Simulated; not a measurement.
**TlS (Pm-3m): a soft mode frozen in**

Which phase does TlS (Pm-3m) fall into along its unstable mode, and how much energy does it gain?

Method: DFT PBEsol, scalar-relativistic, plane waves, PAW; PAW set soft_1.

### 1. The structure

Symmetry: Pm-3m, No. 221, cubic system. Conventional cell: a = 3.513 Å, b = 3.513 Å, c = 3.513 Å, α = 90.00°, β = 90.00°, γ = 90.00°. Nearest to Tl lie 8 S at 3.04 Å. Nearest to S lie 8 Tl at 3.04 Å. Farther neighbours and most contacts between anions are not listed.

### 2. Phonons on a q mesh

The cell comes from relaxations at this level that are not shown. Stability and thermal properties need the whole zone. Linear response on a 4×4×4 q mesh gives force constants as far as a supercell of that size would.

Contents of input.yaml:

```yaml
crystal:
  lattice:
    - [3.5134324571, 0.0, 0.0]
    - [0.0, 3.5134324571, 0.0]
    - [0.0, 0.0, 3.5134324571]
  atoms:
    - { symbol: Tl, position: [0.5, 0.5, 0.5] }
    - { symbol: S, position: [0.0, 0.0, 0.0] }
kpoints:
  mp_grid: { grid: [12, 12, 12] }
hamiltonian:
  xc: pbesol
  pseudopotentials: { kind: paw, paw: { folder: soft_1 }, xc_functional: pbe }
scf:
  occupations: { method: methfessel_paxton, width: 0.2 }
output:
  eigenvalues: true
phonons:
  method: dfpt
  qmesh: [4, 4, 4]
  temperatures: { t_max: 1000, t_step: 50 }
  qpath:
    path:
      - [[0.0, 0.0, 0.0], [0.0, 0.5, 0.0], [0.5, 0.5, 0.0], [0.0, 0.0, 0.0], [0.5, 0.5, 0.5], [0.0, 0.5, 0.0]]
      - [[0.5, 0.5, 0.5], [0.5, 0.5, 0.0]]
    npoints: 10
```

Launch:

```bash
> dft run input.yaml --threads 4 --pin off --max-ram 10240MiB --backend cpu --events-out ev --progress --plain --runs-dir out
```

Numbers of over 12 decimals in the logs are rounded to 6 here.

The program printed:

```text
Engine: dft, aarch64-unknown-linux-gnu
Pseudopotentials: kind: paw
Pseudopotential: Tl, paw, valence charge 13, recommended cutoff 420 eV (normal), soft_1/Tl.paw
Pseudopotential: S, paw, valence charge 6, recommended cutoff 420 eV (normal), soft_1/S.paw
Functional definition: PBEsol
  exchange = pbesol_x
  correlation = pbesol_c
Crystal: 2 atoms, lattice volume = 43.371 Å³
Basis set: ecut = 420 eV, 847 PW (Γ), exchange–correlation on 48×48×48 points (8 copies of the dense FFT grid, shifted against one another)
Bands: 14, of which v1, the nominal top of the filled ones, is band 10 counted from 1 (9 counted from 0)
Symmetry: 48 space group operations
k-points: 84 of 1728
Non-local potential: Tl, projectors of the file, l = 0: 2, l = 1: 2, l = 2: 2, l = 3: 1
Non-local potential: S, projectors of the file, l = 0: 2, l = 1: 2, l = 2: 1
PAW form: soft (Blöchl's): semilocal exchange-correlation on the pseudo side does not see the compensation charge
PAW frozen core: Tl, regenerated for the run's functional, and the local potential with it (the file was generated under x = pbe(κ = 0.804, μ = 0.219515), c = pbe(β = 0.066725))
PAW frozen core: S, regenerated for the run's functional, and the local potential with it (the file was generated under x = pbe(κ = 0.804, μ = 0.219515), c = pbe(β = 0.066725))
PAW one-centre angular grid: Tl, 590 points (default); XC on 64 Gauss nodes
PAW one-centre angular grid: S, 110 points (default); XC on 64 Gauss nodes
Initial density: superposition of atomic densities (chi_scale 0.1, normalization cell, long waves kept (reshape's long-wave potential 0.00 eV rms))
Initial wavefunctions: pseudopotential atomic-orbital guess
Functional: x = pbesol(κ = 0.804, μ = 0.123457), c = pbesol(β = 0.046)
SCF iter   1: F=—  HF=-12182.642587 eV  |F-HF|=—  |Δ(HF+E_count)|=         —  Δρ=1.77e-2  dr2=1.36e-1  ethr=3.10e-3  ⟨swp⟩=6.2  Hψ=7318  notcnv=0
preconditioner: auto → none  [metal: Δε(μ)=0.032 eV  Ē_g=13.782 eV  σ=0.200 eV  W_gap=0.14  n_scr=6 (ndim 8)  ℏωp=24.6 eV  f_vac=0.000  D(μ)=1.16/eV (n_scr^D=6)  sad-step TF]
SCF iter   2: F=—  HF=-12182.615454 eV  |F-HF|=—  |Δ(HF+E_count)|=   2.71e-2  S|Δr|=    0.00e0  Δρ=9.79e-3  dr2=4.67e-2  ethr=7.13e-4  ⟨swp⟩=1.0  Hψ=1848  notcnv=0
SCF iter   3: F=—  HF=-12182.601509 eV  |F-HF|=—  |Δ(HF+E_count)|=   1.39e-2  S|Δr|=    0.00e0  Δρ=1.17e-3  dr2=7.15e-4  ethr=2.46e-4  ⟨swp⟩=2.8  Hψ=1892  notcnv=0
SCF iter   4: F=—  HF=-12182.601391 eV  |F-HF|=—  |Δ(HF+E_count)|=   1.18e-4  S|Δr|=    0.00e0  Δρ=4.11e-4  dr2=4.10e-5  ethr=3.76e-6  ⟨swp⟩=2.0  Hψ=1900  notcnv=0
SCF iter   5: F=—  HF=-12182.601406 eV  |F-HF|=—  |Δ(HF+E_count)|=   1.51e-5  S|Δr|=    0.00e0  Δρ=1.10e-4  dr2=3.00e-6  ethr=2.16e-7  ⟨swp⟩=2.5  Hψ=1902  notcnv=0
SCF iter   6: F=—  HF=-12182.601403 eV  |F-HF|=—  |Δ(HF+E_count)|=   3.15e-6  S|Δr|=    0.00e0  Δρ=1.64e-5  dr2=7.58e-8  ethr=1.58e-8  ⟨swp⟩=2.1  Hψ=1796  notcnv=0
SCF iter   7: F=—  HF=-12182.601405 eV  |F-HF|=—  |Δ(HF+E_count)|=   1.53e-6  S|Δr|=    0.00e0  Δρ=6.85e-7  dr2=1.51e-10  ethr=3.99e-10  ⟨swp⟩=2.0  Hψ=1903  notcnv=0
SCF iter   8: F=-12182.601405 eV  HF=-12182.601405 eV  |F-HF|=0.00e0  |Δ(HF+E_count)|=  1.82e-12  S|Δr|=    0.00e0  Δρ=6.59e-8  dr2=1.00e-12  ethr=1.00e-12  ⟨swp⟩=8.1  Hψ=6827  notcnv=0
SCF 1 converged in 8 iterations: F = -12182.601405 eV  dr2 = 1.00e-12
  greatest PAW one-centre occupation: 0.966 electrons in one spin orbital (limit 2), on the Tl atom at site 0 (counted from 0), in its partial waves of l = 2
phonons: the bands overlap, so this run is a metal and interpolates without the dipole-dipole term. If the crystal is really an insulator or semiconductor, its LO-TO splitting is missing
NSCF: frozen V_eff on 84 k-points
WARN: eigensolver did not converge in 6 slots of this pass, the one above among them; of largest residual over every band (k=81): 1 band(s) unlocked (lowest unlocked band 13, counted from 0; max residual 4.07e-5 eV among the unlocked bands, 4.07e-5 eV over every band); of lowest unlocked band (k=74): band 13
NSCF: frozen V_eff on 196 k-points
DFPT response loops at q = (0, 0, 0) (fractional): preconditioner auto → Kerker (q_TF=auto, 2.378 Å⁻¹) (partly filled bands, converged f_vac=0.000); β = 1.00, the filter's whole step (`scf.mixing.beta` (0.50) is not read by the response loops under this deck's `scf.mixing.preconditioner`; to damp them name `kerker` or `kerker_dos`, under which they read `scf.mixing.beta`, and type it under 1.00, their step now; both keys bind the ground state too); Broyden in place of MSR1
NSCF: frozen V_eff on 1176 k-points
DFPT response loops at q = (0, 0, 0.25) (fractional): mixed as the last ones told, above
NSCF: frozen V_eff on 686 k-points
DFPT response loops at q = (0, 0, -0.5) (fractional): mixed as the last ones told, above
NSCF: frozen V_eff on 2016 k-points
DFPT response loops at q = (0, 0.25, 0.25) (fractional): mixed as the last ones told, above
NSCF: frozen V_eff on 1176 k-points
DFPT response loops at q = (0, 0.25, -0.5) (fractional): mixed as the last ones told, above
NSCF: frozen V_eff on 686 k-points
DFPT response loops at q = (0, -0.5, -0.5) (fractional): mixed as the last ones told, above
NSCF: frozen V_eff on 1872 k-points
DFPT response loops at q = (0.25, 0.25, 0.25) (fractional): mixed as the last ones told, above
NSCF: frozen V_eff on 2016 k-points
DFPT response loops at q = (0.25, 0.25, -0.5) (fractional): mixed as the last ones told, above
NSCF: frozen V_eff on 1176 k-points
DFPT response loops at q = (0.25, -0.5, -0.5) (fractional): mixed as the last ones told, above
NSCF: frozen V_eff on 392 k-points
DFPT response loops at q = (-0.5, -0.5, -0.5) (fractional): mixed as the last ones told, above
SCF converged after 8 iterations
Stability not checked: this state was not tested for a lower state beside it, because cold or Methfessel-Paxton smearing, or corrected tetrahedra, fill the levels in a way that the test cannot read (fill_not_monotonic; see scf.lower_state_search)
Free energy (F): -12182.601405 eV
Harris-Foulkes:  -12182.601405 eV  (|F-HF|=0.00e0)
Internal energy: -12182.602218 eV  (E = F + TS)
E sigma→0 (E₀):  -12182.601608 eV
Entropy (-TS):   0.000813 eV (0.407 meV/atom)
Fermi energy:    9.197378 eV
--- Per-component energies (eV) ---
  E_band       = 28.380646
  E_kinetic    = 371.317977
  E_local      = -872.573108  (includes V_loc(G=0)·N_el)
  E_nonlocal   = 352.952284
  E_hartree    = 316.920543
  E_xc         = -271.240549
  E_vxc        = -204.566553  (∫ρ·V_xc dr)
  E_paw        = -10631.792110  (= ΣΔE_a)
  E_vpaw       = -252.591028  (= ΣTr[D̂ρ^β])
  E_aug_tail   = -0.000044  (compensation charges beyond the density's cutoff)
  E_ewald      = -1448.287492
  E_core_change = 0.100282  (= ΣΔE_core)
  E_smearing   = 0.000813  (= −TS)
  E_closure    = -0.000000  (closes the sum)
  Σ components = -12182.601405   (vs F -12182.601405, Δ=0.00e0)
--- Band table (eV; the first three rows and the last of 84) ---
  k-point 0: bands = [... 6 lower, 5.2662, 8.0136, 8.0136, 8.0136, 15.8472, 15.8472, 18.9243, 18.9243]
  k-point 1: bands = [... 6 lower, 4.9866, 8.0795, 8.0795, 8.1758, 15.8719, 15.9430, 18.6110, 18.6110]
  k-point 2: bands = [... 6 lower, 4.3263, 8.2667, 8.2667, 8.5511, 15.7228, 15.9426, 17.8575, 17.8575]
  k-point 83: bands = [... 6 lower, 7.3113, 7.3113, 7.3113, 7.3192, 10.3331, 10.3331, 10.3331, 25.2644]
--- Phonons (Γ-DFPT): 2 representative perturbations + reference (Σ response iterations 6) ---
  ASR residual: 5.090e-5 → 0.000e0 eV/Å²; symmetrization residual: 6.156e-7 eV/Å²
  ASR residual per site (eV/Å²): 2.67e-5 5.09e-5
  Γ frequencies (cm⁻¹): 0.00 0.00 0.00 56.78 56.78 56.78
--- Phonons (arbitrary-q DFPT): 10 irreducible q on the 4×4×4 mesh ---
  q = [0.0000, 0.0000, 0.0000] (star 1, of the zone-centre solve; hermiticity 3.75e-6, symmetrization 6.38e-11): 0.00 0.00 0.00 56.78 56.78 56.78
  q = [0.0000, 0.0000, 0.2500] (star 6, 4 solved perturbations in 1848 linear systems a pass and spin channel, the states on 588 of 1728 k-point pairs; hermiticity 2.37e-6, symmetrization 3.55e-12): -62.20 -62.20 21.17 21.17 62.94 133.04
  q = [0.0000, 0.0000, -0.5000] (star 3, 4 solved perturbations in 1078 linear systems a pass and spin channel, the states on 343 of 1728 k-point pairs; hermiticity 1.19e-8, symmetrization 8.51e-9): -49.15 -49.15 23.63 23.63 87.89 132.15
  q = [0.0000, 0.2500, 0.2500] (star 12, 4 solved perturbations in 3108 linear systems a pass and spin channel, the states on 1008 of 1728 k-point pairs; hermiticity 1.86e-6, symmetrization 6.87e-13): -107.33 18.29 47.16 65.73 108.30 149.61
  q = [0.0000, 0.2500, -0.5000] (star 12, 6 solved perturbations on 588 of 1728 k-point pairs; hermiticity 1.15e-6, symmetrization 2.72e-8): -106.74 15.99 48.11 77.84 139.62 152.23
  q = [0.0000, -0.5000, -0.5000] (star 3, 4 solved perturbations in 1078 linear systems a pass and spin channel, the states on 343 of 1728 k-point pairs; hermiticity 2.11e-6, symmetrization 1.84e-11): -127.85 -12.71 64.49 64.49 187.64 187.64
  q = [0.2500, 0.2500, 0.2500] (star 8, 2 solved perturbations on 936 of 1728 k-point pairs; hermiticity 7.14e-7, symmetrization 1.72e-12): 50.31 50.31 61.28 103.38 139.92 139.92
  q = [0.2500, 0.2500, -0.5000] (star 12, 4 solved perturbations in 3108 linear systems a pass and spin channel, the states on 1008 of 1728 k-point pairs; hermiticity 3.83e-7, symmetrization 4.98e-9): 45.09 53.85 72.95 121.55 124.07 157.39
  q = [0.2500, -0.5000, -0.5000] (star 6, 4 solved perturbations in 1848 linear systems a pass and spin channel, the states on 588 of 1728 k-point pairs; hermiticity 1.22e-6, symmetrization 1.60e-8): 50.56 67.32 67.32 122.76 174.41 174.41
  q = [-0.5000, -0.5000, -0.5000] (star 1, 2 solved perturbations on 196 of 1728 k-point pairs; hermiticity 8.26e-11, symmetrization 4.13e-11): 70.07 70.07 70.07 173.03 173.03 173.03
  sum rule: each row above includes the acoustic sum rule's correction from the zone centre's row sums; it moved no ω² by more than (0.66 cm⁻¹)²
  mesh force constants: q→R imaginary residual 1.79e-18; ASR residual 5.090e-5 → 0.000e0 eV/Å²; symmetrization residual 2.665e-15 eV/Å²
  interpolated dispersion: 62 rows × 6 modes
  density of states and harmonic sums: on the 20×20×20 q-mesh, interpolated from the force constants of a 4×4×4 supercell (no non-analytic term)
  largest difference from the sums on the solved wave vectors: F 5.06e-2 eV, S 5.98e-5 and C_V 1.80e-5 eV/K
  zero-point energy: 0.027992 eV/cell   skipped modes (ω ≤ 0): 211, of them read as no rigid motion or as one in doubt: 208 (6.900e-1 modes/cell left out, lowest -127.85 cm⁻¹)   left out of the sums: 1.15e-1 of the cell's modes: C_V's classical limit lies that fraction below 3 k_B per atom; for a crystal, a wire or a layer, F and S can be off by more, and a phonons.interpolated_qmesh denser along its periods is the remedy for the sampling
```

It took 3.1 min on 4 threads of Arm Neoverse V1, shared host; peak memory 1.5 GiB.

Numbers from this step:

```
volume per atom                                         : 21.69 Å³
gap on the k-mesh                                       : 0 eV
sum-rule residual before enforcement                    : 5.09e-5 eV/Å²
lowest frequency on the path                            : -127.8 cm⁻¹
point group                                             : m-3m
highest frequency on the path or at a solved wavevector : 187.6 cm⁻¹
highest optical mode at the zone centre (no LO-TO term) : 56.78 cm⁻¹
lowest optical zone-centre mode                         : 56.78 cm⁻¹
lowest mode on the q mesh (acoustic modes at Γ apart)   : -127.8 cm⁻¹
```

Frequencies (cm⁻¹) solved at each irreducible wavevector; negative means imaginary. Frequencies by wavevector, by row:

```
q in reciprocal lattice units  star  mode 1  mode 2  mode 3  mode 4  mode 5  mode 6
                        0 0 0     1       0       0       0    56.8    56.8    56.8
                     0 0 0.25     6   -62.2   -62.2    21.2    21.2    62.9     133
                     0 0 -0.5     3   -49.1   -49.1    23.6    23.6    87.9   132.2
                  0 0.25 0.25    12  -107.3    18.3    47.2    65.7   108.3   149.6
                  0 0.25 -0.5    12  -106.7      16    48.1    77.8   139.6   152.2
                  0 -0.5 -0.5     3  -127.8   -12.7    64.5    64.5   187.6   187.6
               0.25 0.25 0.25     8    50.3    50.3    61.3   103.4   139.9   139.9
               0.25 0.25 -0.5    12    45.1    53.9      73   121.5   124.1   157.4
               0.25 -0.5 -0.5     6    50.6    67.3    67.3   122.8   174.4   174.4
               -0.5 -0.5 -0.5     1    70.1    70.1    70.1     173     173     173
```

Interpolated from a 4×4×4 q mesh. The phonon branches at the labelled points (cm⁻¹):

| point | branch 1 | branch 2 | branch 3 | branch 4 | branch 5 | branch 6 |
| --- | --- | --- | --- | --- | --- | --- |
| Γ | 0 | 0 | 0 | 57 | 57 | 57 |
| halfway | -62 | -62 | 21 | 21 | 63 | 133 |
| X | -49 | -49 | 24 | 24 | 88 | 132 |
| halfway | -107 | 16 | 48 | 78 | 140 | 152 |
| M | -128 | -13 | 64 | 64 | 188 | 188 |
| halfway | -107 | 18 | 47 | 66 | 108 | 150 |
| Γ | 0 | 0 | 0 | 57 | 57 | 57 |
| halfway | 50 | 50 | 61 | 103 | 140 | 140 |
| R | 70 | 70 | 70 | 173 | 173 | 173 |
| halfway | 45 | 54 | 73 | 122 | 124 | 157 |
| X | -49 | -49 | 24 | 24 | 88 | 132 |
| jump to R | 70 | 70 | 70 | 173 | 173 | 173 |
| halfway | 51 | 67 | 67 | 123 | 174 | 174 |
| M | -128 | -13 | 64 | 64 | 188 | 188 |

The phonon branches as a text plot (rows in cm⁻¹):

```
    181 |             ****                                    ***
    168 |           **   ****               ********      ****
    155 |           *     *  *           ***      * **     *
    142 |    **   **                    *          *  **    *
    128 |   *  ***         ** *          **         *   **   *
    115 |          *           *       *            *
    102 |  *                 *       ** *            *
     89 | *    ****           * *                    * ***
     76 |    **    ***         *    *         *********   *
     63 |*  *        ********** ****   *******  ****  *   *******
     50 |*          *      *** * * * ****          ***       *
     36 | **      **          ***   ****             ***      *
     23 |  *********         ***** ****                ***     *
     10 |*          **    ***    * *
     -3 |*            *  *       **                             *
    -16 | *            **
    -29 |  *     *
    -42 |                       *                       *     *
    -56 |      ***                                       *
    -69 |   ***                *
    -82 |         *
    -95 |          *          *                                *
   -108 |                    *
   -121 |           *********                                   *
         Γ      X      M          Γ            R        X|R     M
```

Symmetry leaves 10 wavevectors to solve. The lowest mode among them, the acoustic zeros apart, lies at q = (0, -0.5, -0.5) and is imaginary, 127.8i cm⁻¹, so the energy falls along it.

### 3. The mode frozen in, largest atomic shift 0 Å

The mode followed lies at q = (0, -0.5, -0.5) with frequency 127.8i cm⁻¹, the softest among the wavevectors solved. At small amplitude the distorted cell has space group no. 129 by a symmetry search on the positions. The undistorted cell that holds it gives the zero of energy on the same k mesh.

System of this step: TlS. It takes space group Pm-3m (No. 221, cubic). The conventional cell has a = 3.513 Å, b = 3.513 Å, c = 3.513 Å, α = 90.00°, β = 90.00°, γ = 90.00°. Nearest to Tl lie 8 S at 3.04 Å. S has 8 Tl at 3.04 Å nearest. Farther neighbours and most contacts between anions are not listed.

input.yaml, the sections that differ from step 2:

```yaml
crystal:
  lattice:
    - [-3.5134324571, 0.0, 0.0]
    - [0.0, -3.5134324571, -3.5134324571]
    - [0.0, -3.5134324571, 3.5134324571]
  atoms:
    - { symbol: Tl, position: [0.5, 0.0, 0.5] }
    - { symbol: Tl, position: [0.5, 0.5, 0.0] }
    - { symbol: S, position: [0.0, 0.5, 0.5] }
    - { symbol: S, position: [0.0, 0.0, 0.0] }
kpoints:
  mp_grid: { grid: [12, 8, 8] }
output:
  forces: true
  stress: true
  eigenvalues: true
# hamiltonian, scf: as in step 2
# phonons: removed
```

The program printed:

```text
[...]
Crystal: 4 atoms, lattice volume = 86.741 Å³
Basis set: ecut = 420 eV, 1687 PW (Γ), exchange–correlation on 48×72×72 points (8 copies of the dense FFT grid, shifted against one another)
Bands: 23, of which v1, the nominal top of the filled ones, is band 19 counted from 1 (18 counted from 0)
Symmetry: 32 space group operations
[...]
k-points: 105 of 768
[...]
--- Band table (eV; the first three rows and the last of 105) ---
  k-point 0: bands = [... 15 lower, 5.2655, 8.0257, 8.0257, 8.0267, 9.2338, 15.5163, 15.5163, 15.8504]
  k-point 1: bands = [... 15 lower, 6.3332, 7.8763, 8.1006, 8.4038, 9.2301, 15.0835, 15.5770, 15.8997]
  k-point 2: bands = [... 15 lower, 7.4791, 7.7590, 8.3047, 9.1975, 9.2024, 14.2715, 15.7198, 15.7463]
  k-point 104: bands = [... 15 lower, 5.0408, 5.1797, 5.1797, 9.2324, 9.2324, 15.5149, 15.5149, 15.5166]
[key lines of the parts left out:]
SCF converged after 6 iterations
Free energy (F): -24365.184946 eV
Fermi energy:    9.231087 eV
P = ⅓ Tr σ = -0.0154 GPa (-0.154 kbar)
```

Run time: 2.7 s. Hardware: 4 threads; peak memory 0.45 GiB.

Numbers from this step:

| Item | Value |
| --- | --- |
| pressure | -0.01543 GPa |
| energy from the undistorted cell | 0 meV/atom |

The run ends at a pressure of -0.02 GPa.

### 4. The mode frozen in, largest atomic shift 0.45 Å

The atoms are moved along the unstable eigenvector, the largest shift by 0.45 Å, with the cell fixed.

Changes to input.yaml since step 3:

```diff
@@ -8,4 +8,4 @@
     - { symbol: Tl, position: [0.5, 0.5, 0.0] }
-    - { symbol: S, position: [0.0, 0.5, 0.5] }
-    - { symbol: S, position: [0.0, 0.0, 0.0] }
+    - { symbol: S, position: [-0.1280798779, 0.5, 0.5] }
+    - { symbol: S, position: [0.1280798779, 0.0, 0.0] }
 kpoints:
```

The program printed:

```text
[...]
Crystal: 4 atoms, lattice volume = 86.741 Å³
Basis set: ecut = 420 eV, 1687 PW (Γ), exchange–correlation on 48×72×72 points (8 copies of the dense FFT grid, shifted against one another)
Bands: 23, of which v1, the nominal top of the filled ones, is band 19 counted from 1 (18 counted from 0)
Symmetry: 16 space group operations
[...]
k-points: 105 of 768
[...]
--- Band table (eV; the first three rows and the last of 105) ---
  k-point 0: bands = [... 15 lower, 5.4435, 7.7318, 7.7318, 8.6737, 9.1122, 14.8343, 15.9448, 16.0266]
  k-point 1: bands = [... 15 lower, 6.2681, 7.6046, 8.0829, 8.7009, 9.2356, 14.6586, 15.9659, 16.0478]
  k-point 2: bands = [... 15 lower, 7.2571, 7.6935, 8.5256, 8.7847, 9.7518, 14.2945, 15.5032, 15.9457]
  k-point 104: bands = [... 15 lower, 5.2527, 5.2723, 5.2723, 10.0908, 10.0908, 14.8155, 14.8155, 15.3665]
[key lines of the parts left out:]
SCF converged after 7 iterations
Free energy (F): -24365.336456 eV
Fermi energy:    9.728576 eV
P = ⅓ Tr σ = 2.8838 GPa (28.838 kbar)
```

Wall time 3.1 s (4 threads); peak memory 0.45 GiB.

Numbers from this step:

| Item | Value |
| --- | --- |
| pressure | 2.884 GPa |
| energy from the undistorted cell | -37.58 meV/atom |

The energy, extrapolated to zero smearing, is -37.58 meV/atom against the undistorted cell.

The run ends at a pressure of 2.88 GPa, with forces up to 0.012 eV/Å.

### 5. Energy along the mode, all amplitudes (two of the runs are shown above)

An imaginary frequency means negative curvature, so the energy should fall and then rise again as anharmonic terms take over.

Numbers from this step:

```yaml
depth_at_the_lowest_point_sampled: 37.58 meV/atom
largest_atomic_shift_at_that_point: 0.45 Å
```

The energy from the parent by largest atomic shift:

| largest atomic shift (Å) | energy from the parent (meV/atom) |
| --- | --- |
| 0.000 | 0 |
| 0.040 | -0.902 |
| 0.080 | -3.65 |
| 0.140 | -10.6 |
| 0.220 | -21.9 |
| 0.320 | -33.2 |
| 0.450 | -37.6 |
| 0.600 | -28.6 |

Displacement at unit largest shift by atom:

| atom | x (Å) | y (Å) | z (Å) | size |
| --- | --- | --- | --- | --- |
| Tl1 | 0.00 | 0.00 | 0.00 | 0.00 |
| Tl2 | 0.00 | 0.00 | 0.00 | 0.00 |
| S3 | 1.00 | 0.00 | 0.00 | 1.00 |
| S4 | -1.00 | 0.00 | 0.00 | 1.00 |

The lowest of the steps tried is at 0.45 Å, 37.6 meV/atom below the parent; the bottom of the well need not coincide with a step.

(Part 1 of 2 ends here.)

[Logs are printed without paths, hosts, clocks, repeated set-up lines and the standing remarks that a program may print on its own settings, such as how far it seeks lower states.]

[Hosts, paths, dates, database ids (printed as entryN), source tags and the programs' standing remarks are cut or masked in the printed files.]
